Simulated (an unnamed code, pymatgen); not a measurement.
**Powder pattern of YBe₂P₂**

```cif
data_sample
_cell_length_a 3.53069
_cell_length_b 3.53069
_cell_length_c 11.89041
_cell_angle_alpha 90.0000
_cell_angle_beta 90.0000
_cell_angle_gamma 90.0000
_space_group_name_H-M_alt 'I4/mmm'
_space_group_IT_number 139
loop_
_space_group_symop_operation_xyz
  'x,y,z'
  '-x,-y,-z'
  '-y,x,z'
  'y,-x,-z'
  '-x,-y,z'
  'x,y,-z'
  'y,-x,z'
  '-y,x,-z'
  'x,-y,-z'
  '-x,y,z'
  '-y,-x,-z'
  'y,x,z'
  '-x,y,-z'
  'x,-y,z'
  'y,x,-z'
  '-y,-x,z'
  'x+1/2,y+1/2,z+1/2'
  '-x+1/2,-y+1/2,-z+1/2'
  '-y+1/2,x+1/2,z+1/2'
  'y+1/2,-x+1/2,-z+1/2'
  '-x+1/2,-y+1/2,z+1/2'
  'x+1/2,y+1/2,-z+1/2'
  'y+1/2,-x+1/2,z+1/2'
  '-y+1/2,x+1/2,-z+1/2'
  'x+1/2,-y+1/2,-z+1/2'
  '-x+1/2,y+1/2,z+1/2'
  '-y+1/2,-x+1/2,-z+1/2'
  'y+1/2,x+1/2,z+1/2'
  '-x+1/2,y+1/2,-z+1/2'
  'x+1/2,-y+1/2,z+1/2'
  'y+1/2,x+1/2,-z+1/2'
  '-y+1/2,-x+1/2,z+1/2'
loop_
_atom_site_label
_atom_site_type_symbol
_atom_site_fract_x
_atom_site_fract_y
_atom_site_fract_z
_atom_site_occupancy
  Y1 Y 0.000000 0.000000 0.000000 1
  P1 P 0.500000 0.500000 0.13701 1
  Be1 Be 0.500000 0.000000 0.250000 1
```

The structure is made up (other elements in a known structure type) and was relaxed with DFT (PBE) in that symmetry; it need not be stable.

Predict the lines for neutrons of λ = 1.494 Å, 5° to 100° (lines of intensity 0.5 or more), with isotropic B of 0.71 Å² (Y), 1.14 Å² (P) and 1.31 Å² (Be).

| 2θ (°) | d (Å) | I | hkl |
| --- | --- | --- | --- |
| 14.436 | 5.9452 | 31.9 | 002 |
| 25.501 | 3.3846 | 0.6 | 101 |
| 29.108 | 2.9726 | 16.4 | 004 |
| 32.920 | 2.6364 | 76.5 | 103 |
| 34.820 | 2.4966 | 0.9 | 110 |
| 37.873 | 2.3019 | 100.0 | 112 |
| 44.510 | 1.9724 | 22.0 | 105 |
| 46.001 | 1.9118 | 42.0 | 114 |
| 50.067 | 1.7653 | 67.7 | 200 |
| 52.387 | 1.6923 | 8.6 | 202 |
| 57.536 | 1.5522 | 70.5 | 116 |
| 58.963 | 1.5179 | 16.0 | 204 |
| 60.343 | 1.4863 | 20.9 | 008 |
| 61.228 | 1.4669 | 45.5 | 213 |
| 69.205 | 1.3154 | 19.2 | 215 |
| 73.514 | 1.2483 | 32.0 | 220 |
| 74.271 | 1.2374 | 2.9 | 109 |
| 75.392 | 1.2216 | 3.8 | 222 |
| 77.840 | 1.1890 | 2.4 | 0 0 10 |
| 80.939 | 1.1509 | 8.9 | 224 |
| 82.143 | 1.1370 | 47.0 | 208 |
| 82.922 | 1.1282 | 13.3 | 303 |
| 83.988 | 1.1165 | 0.6 | 310 |
| 85.805 | 1.0973 | 41.3 | 312 |
| 88.190 | 1.0735 | 11.1 | 1 1 10 |
| 90.176 | 1.0548 | 6.3 | 305 |
| 91.236 | 1.0452 | 20.4 | 314 |
| 92.560 | 1.0336 | 13.4 | 1 0 11 |
| 94.992 | 1.0133 | 4.1 | 219 |
| 97.856 | 0.9909 | 2.6 | 0 0 12 |
| 98.480 | 0.9862 | 6.1 | 2 0 10 |

The strongest lines are 112 at 37.87°, 103 at 32.92° and 116 at 57.54°. Calculated with pymatgen: kinematic powder neutron diffraction, constant wavelength, bound coherent scattering lengths of natural elements, Lorentz factor 1/(sin² θ cos θ), nuclear scattering alone.

Intensity goes as |F|² × multiplicity × Lorentz factor, with F = Σ b exp(−B s²) × Σ exp 2πi(hx + ky + lz) over the elements, s = sin θ/λ (b in fm):

| hkl | s (Å⁻¹) | Y: b·T × phase sum | P: b·T × phase sum | Be: b·T × phase sum | abs F | m | L | I |
| --- | --- | --- | --- | --- | --- | --- | --- | --- |
| 112 | 0.217 | 7.49 × (2.00) | 4.86 × (-0.60) | 7.32 × (4.00) | 41.4 | 8 | 10.0 | 100.0 |
| 202 | 0.295 | 7.28 × (2.00) | 4.64 × (-0.60) | 6.95 × (-4.00) | 16.0 | 8 | 5.7 | 8.5 |
| 105 | 0.253 | 7.40 × (2.00) | 4.77 × (1.59) | 7.16 × (0.00) | 22.4 | 8 | 7.5 | 22.0 |

For 112, |F| is 65 % of what all atoms in phase would give; for 202 it is 26 %.

Measured cost of the runs behind these results (YBe2P2), all on 4 threads of Intel Xeon Gold 6455B (Sapphire Rapids), shared host:

| program | run | level | atoms | k-mesh | cutoff | wall time |
| --- | --- | --- | --- | --- | --- | --- |
| pymatgen | neutron powder pattern | – | – | – | – | 1.2 s |
| unnamed code | cell relaxation | PBE | 5 | 10×10×10 | 420 eV | 16 s |

[Logs are printed without paths, hosts, clocks, repeated set-up lines and the standing remarks that a program may print on its own settings, such as how far it seeks lower states.]

[A formula made up here can match a known compound.]
